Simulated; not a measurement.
# Simulated STM of Pt(321), part 2 of 3

Aim: Tersoff-Hamann images and vacuum spectra of Pt(321).

Plane-wave DFT, PBE-D3(BJ), built-in PAW (the session's first sound run).

So far, work function, upper face (eV): step 2 (relaxing the slab) 5.37.

**3. Band densities for the images**

This step: plane-wave DFT, PBE-D3(BJ), built-in PAW; Tersoff-Hamann images.

In the Tersoff-Hamann model the current follows the density of the states between the Fermi level and the bias, at the tip's place. That density is a faint tail, so the mesh is dense, empty bands are added and converged tightly, and narrow windows give the spectrum.

Input file input.yaml:

```yaml
crystal:
  lattice:
    - [4.8009999, 0.0, 0.0]
    - [-1.6003333, 5.98789891, 0.0]
    - [0.0, 0.0, 25.9051445805]
  atoms:
    - { symbol: Pt, position: [0.28571429, 0.35714286, 0.3281201529] }
    - { symbol: Pt, position: [0.71428571, 0.14285714, 0.3483413114] }
    - { symbol: Pt, position: [0.14285714, 0.92857143, 0.3685624698] }
    - { symbol: Pt, position: [0.57142857, 0.71428571, 0.3887836283] }
    - { symbol: Pt, position: [0.0, 0.5, 0.4090047868] }
    - { symbol: Pt, position: [0.42857143, 0.28571429, 0.4292259453] }
    - { symbol: Pt, position: [0.8557958076, 0.0691272913, 0.4509516811] }
    - { symbol: Pt, position: [0.2867219089, 0.8531143323, 0.4712520918] }
    - { symbol: Pt, position: [0.7188084457, 0.6358559938, 0.4907824096] }
    - { symbol: Pt, position: [0.142001927, 0.4215794742, 0.512284651] }
    - { symbol: Pt, position: [0.5689692852, 0.2131583545, 0.5320164067] }
    - { symbol: Pt, position: [0.0002576473, -0.0035392512, 0.5517043925] }
    - { symbol: Pt, position: [0.4319725664, 0.7762644725, 0.569831102] }
    - { symbol: Pt, position: [0.8703175171, 0.5612141184, 0.5960171897] }
    - { symbol: Pt, position: [0.2930436282, 0.358452539, 0.6191240892] }
    - { symbol: Pt, position: [0.7209886953, 0.1469664084, 0.6344419385] }
    - { symbol: Pt, position: [0.1528463494, 0.9325639496, 0.6516584807] }
    - { symbol: Pt, position: [0.58201194, 0.7303860396, 0.6674719118] }
kpoints:
  mp_grid: { grid: [14, 10, 1] }
hamiltonian:
  xc: pbe
  dispersion: d3bj
scf:
  occupations: { method: fermi_dirac, width: 0.05 }
  convergence: { dr2_threshold: 1.0e-09 }
  n_extra_bands: 34
efield:
  axis: 3
  dipole_correction: true
  ramp_position: 0.97
  ramp_width: 0.06
output:
  band_densities:
    - { e_range: [-0.1, 0] }
    - { e_range: [-0.5, 0] }
    - { e_range: [-1.0, 0] }
    - { e_range: [0, 0.1] }
    - { e_range: [0, 0.5] }
    - { e_range: [0, 1.0] }
    - { e_range: [-2.0, -1.8] }
    - { e_range: [-1.8, -1.6] }
    - { e_range: [-1.6, -1.4] }
    - { e_range: [-1.4, -1.2] }
    - { e_range: [-1.2, -1.0] }
    - { e_range: [-1.0, -0.8] }
    - { e_range: [-0.8, -0.6] }
    - { e_range: [-0.6, -0.4] }
    - { e_range: [-0.4, -0.2] }
    - { e_range: [-0.2, 0.0] }
    - { e_range: [0.0, 0.2] }
    - { e_range: [0.2, 0.4] }
    - { e_range: [0.4, 0.6] }
    - { e_range: [0.6, 0.8] }
    - { e_range: [0.8, 1.0] }
    - { e_range: [1.0, 1.2] }
    - { e_range: [1.2, 1.4] }
    - { e_range: [1.4, 1.6] }
    - { e_range: [1.6, 1.8] }
    - { e_range: [1.8, 2.0] }
  band_residual_tolerance: 0.0001
  dos: { projected: true, e_range: [-5, 4] }
  write_potential: true
  write_density: true
  volumetric_format: npy
```

Launch:

```bash
$ dft run input.yaml --threads 8 --pin off --max-ram 12288MiB --backend cpu --events-out ev --progress --plain --runs-dir out
```

Numbers of over 12 decimals in the logs are rounded to 6 here.

Log:

```text
[...]
Crystal: 18 atoms, lattice volume = 744.719 Å³
Basis set: ecut = 420 eV, 14511 PW (Γ)
Bands: 196, of which v1, the nominal top of the filled ones, is band 162 counted from 1 (161 counted from 0)
Symmetry: 1 space group operations
[...]
k-points: 72 of 140 (time reversal used)
[...]
SCF iter   1: F=—  HF=-225418.206337 eV  |F-HF|=—  |Δ(HF+E_count)|=         —  Δρ=9.29e-3  dr2=4.85e0  ethr=1.77e-3  p=-0.023 e·Å  D=-5.54e-3 V/Å  ΔV_dip=0.14 eV  dr2_dipole=2.08e-1  V_vac-E_F(+/−)=5.11/4.96 eV  ⟨swp⟩=8.3  Hψ=59436  notcnv=0  defer=994
[...]
SCF iter  14: F=-225418.101224 eV  HF=-225418.101224 eV  |F-HF|=3.49e-10  |Δ(HF+E_count)|=  1.75e-10  Δρ=1.29e-7  dr2=3.46e-10  ethr=1.00e-12  p=-0.009 e·Å  D=-2.22e-3 V/Å  ΔV_dip=0.06 eV  dr2_dipole=2.06e-11  V_vac-E_F(+/−)=5.36/5.31 eV  ⟨swp⟩=19.0  Hψ=51687  notcnv=0
SCF 1 converged in 14 iterations: F = -225418.101224 eV  dr2 = 3.46e-10
[...]
WARN: The input density's exchange-correlation potential varies sharply where the density is thin. Do not read a vacuum level from v_tot or v_xc, or from such a field of the output density. On a cell that repeats whose density bears no net charge and no dipole along the vacuum's axis use v_es (v_loc + v_h of the components); under efield.dipole_correction with no amplitude use v_es + v_field, which holds any external [...]
SCF converged after 14 iterations
Free energy (F): -225418.101224 eV
[...]
Internal energy: -225417.822274 eV  (E = F + TS)
E sigma→0 (E₀):  -225417.961749 eV
Entropy (-TS):   -0.278951 eV (-15.497 meV/atom)
Fermi energy:    5.079024 eV
Dipole field:    D = -0.002227 V/Å  (p = -0.009165 e·Å, saw-weighted, corrected)
Work function:   Φ+ = 5.3648 eV   Φ− = 5.3071 eV
[...]
--- Band table (eV; the first three rows and the last of 72) ---
  k-point 0: bands = [... 158 lower, 4.8217, 4.9263, 4.9744, 4.9868, 5.0774, 5.2519, 5.3148, 5.5340, ... 30 higher]
  k-point 1: bands = [... 158 lower, 4.8248, 4.9082, 4.9472, 5.0258, 5.0884, 5.2337, 5.2847, 5.3681, ... 30 higher]
  k-point 2: bands = [... 158 lower, 4.8934, 4.9416, 4.9808, 5.0396, 5.0675, 5.1663, 5.2114, 5.2350, ... 30 higher]
  k-point 71: bands = [... 158 lower, 4.9398, 5.0280, 5.0343, 5.0960, 5.1157, 5.2419, 5.3284, 5.4283, ... 30 higher]
--- Band densities, each state counted as filled ---
  window                                       electrons  max residual (eV)  cut levels
  e_range: [-0.1, 0]                            3.857143             3.9e-6           0
  e_range: [-0.5, 0]                           16.928571             3.9e-6           0
  e_range: [-1, 0]                             31.457143             3.9e-6           0
  e_range: [0, 0.1]                             3.285714             8.5e-6           0
  e_range: [0, 0.5]                            11.600000             4.5e-5           0
  e_range: [0, 1]                              14.528571             4.9e-5           0
  e_range: [-2, -1.8]                           4.814286             2.0e-6           0
  e_range: [-1.8, -1.6]                         5.885714             1.9e-6           0
  e_range: [-1.6, -1.4]                         5.400000             1.8e-6           0
  e_range: [-1.4, -1.2]                         5.142857             1.9e-6           0
  e_range: [-1.2, -1]                           5.342857             1.8e-6           0
  e_range: [-1, -0.8]                           5.500000             1.9e-6           0
  e_range: [-0.8, -0.6]                         6.000000             1.8e-6           0
  e_range: [-0.6, -0.4]                         6.114286             1.8e-6           0
  e_range: [-0.4, -0.2]                         6.500000             1.7e-6           0
  e_range: [-0.2, 0]                            7.342857             3.9e-6           0
  e_range: [0, 0.2]                             6.114286             1.3e-5           0
  e_range: [0.2, 0.4]                           4.414286             1.3e-5           0
  e_range: [0.4, 0.6]                           1.785714             4.9e-5           0
  e_range: [0.6, 0.8]                           1.100000             4.5e-5           0
  e_range: [0.8, 1]                             1.114286             3.2e-5           0
  e_range: [1, 1.2]                             1.100000             4.0e-5           0
  e_range: [1.2, 1.4]                           1.171429             4.2e-5           0
  e_range: [1.4, 1.6]                           0.985714             2.2e-5           0
  e_range: [1.6, 1.8]                           1.257143             3.1e-5           0
  e_range: [1.8, 2]                             1.257143             3.5e-5           0
```

It took 5.9 min on 8 threads of Arm Neoverse V2, shared host; peak memory 9.2 GiB; 47 min of CPU time.

Numbers from this step:

```
energy at zero smearing        : -225417.9617 eV
work function, upper face      : 5.365 eV
work function, lower face      : 5.307 eV
dipole along the normal        : -0.009165 e·Å
decay constant at -0.1 V       : 1.290 Å⁻¹
decay constant at -0.5 V       : 1.304 Å⁻¹
decay constant at -1 V         : 1.327 Å⁻¹
decay constant at +0.1 V       : 1.282 Å⁻¹
decay constant at +0.5 V       : 1.207 Å⁻¹
decay constant at +1 V         : 1.192 Å⁻¹
step between the vacuum levels : 0.05769 eV
```

Tip height over the top atom over a1 and a2. Constant current at the density 3.074e-04 e/Å^3, sample bias +0.5 V.

Values in Å, 12 rows by 16 columns, each cell a mean:
```
2.48 2.49 2.50 2.50 2.51 2.51 2.52 2.55 2.60 2.64 2.66 2.66 2.64 2.60 2.55 2.50
2.54 2.52 2.52 2.53 2.55 2.59 2.65 2.73 2.80 2.84 2.86 2.85 2.82 2.76 2.68 2.60
2.51 2.47 2.47 2.50 2.56 2.65 2.75 2.84 2.91 2.95 2.96 2.94 2.89 2.81 2.72 2.61
2.39 2.34 2.35 2.42 2.53 2.66 2.77 2.87 2.94 2.97 2.96 2.93 2.86 2.77 2.65 2.51
2.16 2.12 2.17 2.29 2.44 2.59 2.71 2.80 2.86 2.88 2.87 2.82 2.73 2.62 2.47 2.31
1.85 1.84 1.94 2.10 2.27 2.43 2.55 2.64 2.69 2.69 2.66 2.59 2.48 2.34 2.17 1.99
1.62 1.63 1.73 1.88 2.04 2.18 2.29 2.37 2.40 2.39 2.34 2.26 2.14 2.00 1.85 1.71
1.63 1.61 1.65 1.73 1.83 1.92 2.00 2.04 2.06 2.05 2.02 1.98 1.92 1.85 1.77 1.70
1.76 1.73 1.74 1.78 1.82 1.85 1.87 1.88 1.90 1.92 1.94 1.95 1.95 1.92 1.88 1.82
1.94 1.96 1.99 2.02 2.04 2.03 2.02 2.00 2.00 2.02 2.04 2.06 2.06 2.04 2.01 1.97
2.18 2.21 2.25 2.27 2.27 2.26 2.23 2.20 2.19 2.20 2.21 2.22 2.22 2.20 2.18 2.16
2.38 2.40 2.42 2.44 2.43 2.42 2.40 2.40 2.42 2.44 2.46 2.47 2.46 2.43 2.40 2.37
```
Columns: a1 from 0 to 0.944; rows upwards: a2 from 0 to 0.978.

Tip height over the top atom over a1 and a2. Constant current at the density 8.718e-06 e/Å^3, sample bias +0.5 V.

Ten even steps from '0' (3.55 Å) to '9' (4.30 Å):
```
655555666677777666
666666677788888776
666666778888988877
766667788999999887
766667889999999887
666667889999999887
666667889999999877
555567789999998776
544566788999887765
444456778888877654
333345667777765543
222334556666654332
111233445555443221
000122334443322110
000011223322211000
000011122221110000
000011111111111000
111111111111111111
222222222222222222
322333333333333333
433333444444444444
444444455555555555
555555556666666665
```
Columns: a1 from 0 to 0.944; rows upwards: a2 from 0 to 0.978.

Tip height over the top atom over a1 and a2. Constant current at the density 2.310e-04 e/Å^3, sample bias -0.5 V.

Ten even steps from '0' (1.54 Å) to '9' (2.93 Å):
```
777777776777777666
777777777788887777
777777788888888877
777777888999998887
777777889999999887
767777899999999887
666677899999998877
555667889999998776
445567889999988765
334556788888877654
223456677887766543
012345666776654321
001234455555543210
000123344444332110
000012223333222110
000011222222222211
111122222222333221
122333333333333322
234444443333333322
445555554444433333
556666655444444444
666777665555555555
677777766666666666
```
Columns: a1 from 0 to 0.944; rows upwards: a2 from 0 to 0.978.

Tip height over the top atom over a1 and a2. Constant current at the density 4.525e-04 e/Å^3, sample bias -1 V.

Ten even steps from '0' (1.62 Å) to '9' (2.92 Å):
```
667777666777776666
777777777788877777
777777788888888777
777777888999998877
777778889999998877
666778899999998877
666678899999998876
555678899999988766
445667889999887665
334567788888876654
223456778887765432
012345667776654321
001234555555443210
001223444443322100
000122233322221110
000112222222222211
111122222222222221
122223222222333222
233344333333333322
344455444333333333
455555554444444444
566666655555555555
666776666666666656
```
Columns: a1 from 0 to 0.944; rows upwards: a2 from 0 to 0.978.

Density over a1 and a2. Constant height 4 Å over the top atom, sample bias +0.1 V.

Ten even steps from '_' (0.32 × 1e-6 e/Å³) to '@' (2.93 × 1e-6 e/Å³):
```
--::::::::::::------============----
------::--------==++++++++++++++==--
------------====++****######**++++==
==----------==++**##%%%%%%%%##**++==
==--------==++**##%%@@@@@@%%%%**++==
----------==++**##%%@@@@@@@@%%**++==
--::::::--==++**##%%@@@@@@%%##**++==
::::::::--==++**##%%@@@@%%##**++==--
::....::::--==++**##%%%%##**++==--::
........::--====++********++==--::..
..__......::--====++++++==----::....
______......::------------::::....__
________......::::::::::::....______
____________................________
______________........______________
____________________________________
____________________________________
____________________________________
____________________________________
....................................
....................................
::::......::::::::::::::::::::::::::
::::::::::::::::------------------::
```
Columns: a1 from 0 to 0.944; rows upwards: a2 from 0 to 0.978.

Local density of states 4 A over the top atom against energy, zero at the Fermi level; values in e/(Å³ eV):

| energy (eV) | mean over the cell | over Pt (atom 18) |
| --- | --- | --- |
| -1.90 | 1.8e-6 | 2.4e-6 |
| -1.70 | 2.5e-6 | 4.1e-6 |
| -1.50 | 2.7e-6 | 4.8e-6 |
| -1.30 | 5.1e-6 | 8.0e-6 |
| -1.10 | 6.8e-6 | 1.1e-5 |
| -0.90 | 6.8e-6 | 1.5e-5 |
| -0.70 | 8.7e-6 | 2.0e-5 |
| -0.50 | 7.1e-6 | 1.6e-5 |
| -0.30 | 7.6e-6 | 1.7e-5 |
| -0.10 | 1.2e-5 | 2.9e-5 |
| -0.05 | 1.3e-5 | 3.3e-5 |
| 0.05 | 1.1e-5 | 2.9e-5 |
| 0.10 | 2.0e-5 | 4.7e-5 |
| 0.30 | 2.1e-5 | 4.3e-5 |
| 0.50 | 1.1e-5 | 2.1e-5 |
| 0.70 | 9.4e-6 | 1.8e-5 |
| 0.90 | 1.3e-5 | 2.3e-5 |
| 1.10 | 1.3e-5 | 2.4e-5 |
| 1.30 | 1.6e-5 | 3.0e-5 |
| 1.50 | 2.2e-5 | 4.1e-5 |
| 1.70 | 9.0e-5 | 1.7e-4 |
| 1.90 | 6.4e-5 | 1.3e-4 |

States from -0.1 to 0 eV. Table of planar mean of the window's density by height over the top atom:

| height over the top atom (Å) | planar mean of the window's density (e/Å³) |
| --- | --- |
| 1.50 | 7.6e-4 |
| 1.75 | 4.1e-4 |
| 2.00 | 2.2e-4 |
| 2.25 | 1.2e-4 |
| 2.50 | 6.2e-5 |
| 2.75 | 3.3e-5 |
| 3.00 | 1.7e-5 |
| 3.25 | 9.2e-6 |
| 3.50 | 4.9e-6 |
| 3.75 | 2.6e-6 |
| 4.00 | 1.3e-6 |
| 4.25 | 7.0e-7 |
| 4.50 | 3.7e-7 |
| 4.75 | 1.9e-7 |
| 5.00 | 1.0e-7 |
| 5.25 | 5.3e-8 |
| 5.50 | 2.8e-8 |
| 5.75 | 1.5e-8 |
| 6.00 | 7.6e-9 |
| 6.25 | 4.0e-9 |
| 6.50 | 2.1e-9 |
| 6.75 | 1.1e-9 |
| 7.00 | 5.9e-10 |

Projected DOS per atom over height of the atomic layer and energy from the Fermi level. Layers: Pt Pt Pt Pt Pt Pt Pt Pt Pt Pt Pt Pt Pt Pt Pt2 Pt2 from below.

Ten even steps from '_' (0.14 states/eV) to '@' (2.80 states/eV), each cell a mean:
```
________________________________
________________________________
________________________________
________________________________
________________________________
________________________________
________________________________
________________________________
::..........................::::
****++++++******++++******++++++
@@##****++**++==++++++++++++**##
@@##++++==------====--======++##
##**##==------==----========****
##****++==--================++**
##++++====--==--------==--++++++
%%****========--------======++**
##**++++==------====------==++**
**######**************++++******
==++++++++==++++****++++====++++
--++++****++++++++++****++****++
::======++++========++++==++==++
..::----====------------====----
```
Columns: height of the atomic layer (Å) from 8.5 to 17.1 (not evenly spaced); rows upwards: energy from the Fermi level (eV) from -4.97 to 3.92.

Band density in the cb plane at fractional x = 0.142, with atoms of Pt within 0.2 Å of it.

Ten steps, logarithmic in the rise over the least value, from '0' (0.00 × 1e-2 Å⁻³) to '9' (9.55 × 1e-2 Å⁻³), each cell a mean:
```
00001357899851245542588763379999753100000000
00001368998742467763355542379998742100000000
00001357888532577874122221268987532100000000
00001235666311468764101221135765321000000000
00000122332222256642111222112443211000000000
00000111112455323321111122221121110000000000
00011111124687521234331122221111000000000000
00122322136888632467764112211110000000000000
01234443236887523688886212333321000000000000
01346666424666413799996313566531000000000000
01356787522333213798885225787642000000000000
01356788520112212577764125777531000000000000
01245676420112211234432124676421000000000000
01123454210112221111233323454211110000000000
00112222233112221101356642222333321000000000
00001123566411221102478763125776532100000000
00001235888731122212688874157998642100000000
```
Columns run along c (16.0 Å, from fractional 0.24 to 0.86 of the cell), rows up along b (6.2 Å). Atoms in or near the plane, at fractional coordinates: Pt at (0.37, 0.93), Pt at (0.51, 0.42), Pt at (0.65, 0.93).

Band density in the cb plane at fractional x = 0.142, with atoms of Pt within 0.2 Å of it.

Ten steps, logarithmic in the rise over the least value, from '0' (0.00 Å⁻³) to '9' (0.43 Å⁻³), each cell a mean:
```
00001357899851245532477763379999753100000000
00001368999742367753355531379998742100000000
00001357888632478764122221268887532100000000
00001245666421467763101221135665421000000000
00000123332222246642101222212333211000000000
00000111112455323321111223321111110000000000
00011111124677521234421123321111100000000000
00122332236887622467753122221110000000000000
01234554225787523789885212233321000000000000
01246776424665414799996313566531000000000000
01356888632333213788986325777642100000000000
01356888631122112467764135787642100000000000
01246677520112211234432124676431100000000000
01234544310112221111223323454221110000000000
00122322233112222101356542222333321000000000
00011224666421222102467753135666531000000000
00001236888741122212577864258988642100000000
```
Columns run along c (16.0 Å, from fractional 0.24 to 0.86 of the cell), rows up along b (6.2 Å). Atoms in or near the plane, at fractional coordinates: Pt at (0.37, 0.93), Pt at (0.51, 0.42), Pt at (0.65, 0.93).

Band density in the cb plane at fractional x = 0.142, with atoms of Pt within 0.2 Å of it.

Ten steps, logarithmic in the rise over the least value, from '0' (0.00 Å⁻³) to '9' (0.78 Å⁻³), each cell a mean:
```
00001358999852245542467752379999742100000000
00001368999852367753345531379999742100000000
00001357888632478764223221268888642100000000
00001245666421467763111221135666431000000000
00000123333222346542111222212343321000000000
00000111122454323322111223321222211000000000
00011221135676521234431123321111110000000000
00123333236887632467763122222111100000000000
01234554335777523789975212333321100000000000
01246776423665413799996324566532100000000000
01357888642343213689986335777642100000000000
01357889741122212478764236787642100000000000
01246777631122221245432124676432100000000000
01234544310122222112223333454322110000000000
00122322233212222101355543222333321000000000
00011234566421222112567763135666531000000000
00001246889741122212577863268988642100000000
```
Columns run along c (16.0 Å, from fractional 0.24 to 0.86 of the cell), rows up along b (6.2 Å). Atoms in or near the plane, at fractional coordinates: Pt at (0.37, 0.93), Pt at (0.51, 0.42), Pt at (0.65, 0.93).

By hand: a state at energy E under a flat barrier decays with κ = 0.512 √(barrier in eV) Å⁻¹. For the window at +0.1 V the mean barrier is 5.36 − (+0.05) = 5.31 eV, so κ = 1.18 Å⁻¹ for states at the zone centre; the fit gives 1.28 Å⁻¹. It is larger, as for states with momentum along the surface, which decay faster.

Over the biases and setpoints the corrugation runs from 0.67 to 1.4 Å.

(Continued in part 3 of 3.)

[Logs are printed without paths, hosts, clocks, repeated set-up lines and the standing remarks that a program may print on its own settings, such as how far it seeks lower states.]

[Hosts, paths, dates, database ids (printed as entryN), source tags and the programs' standing remarks are cut or masked in the printed files.]
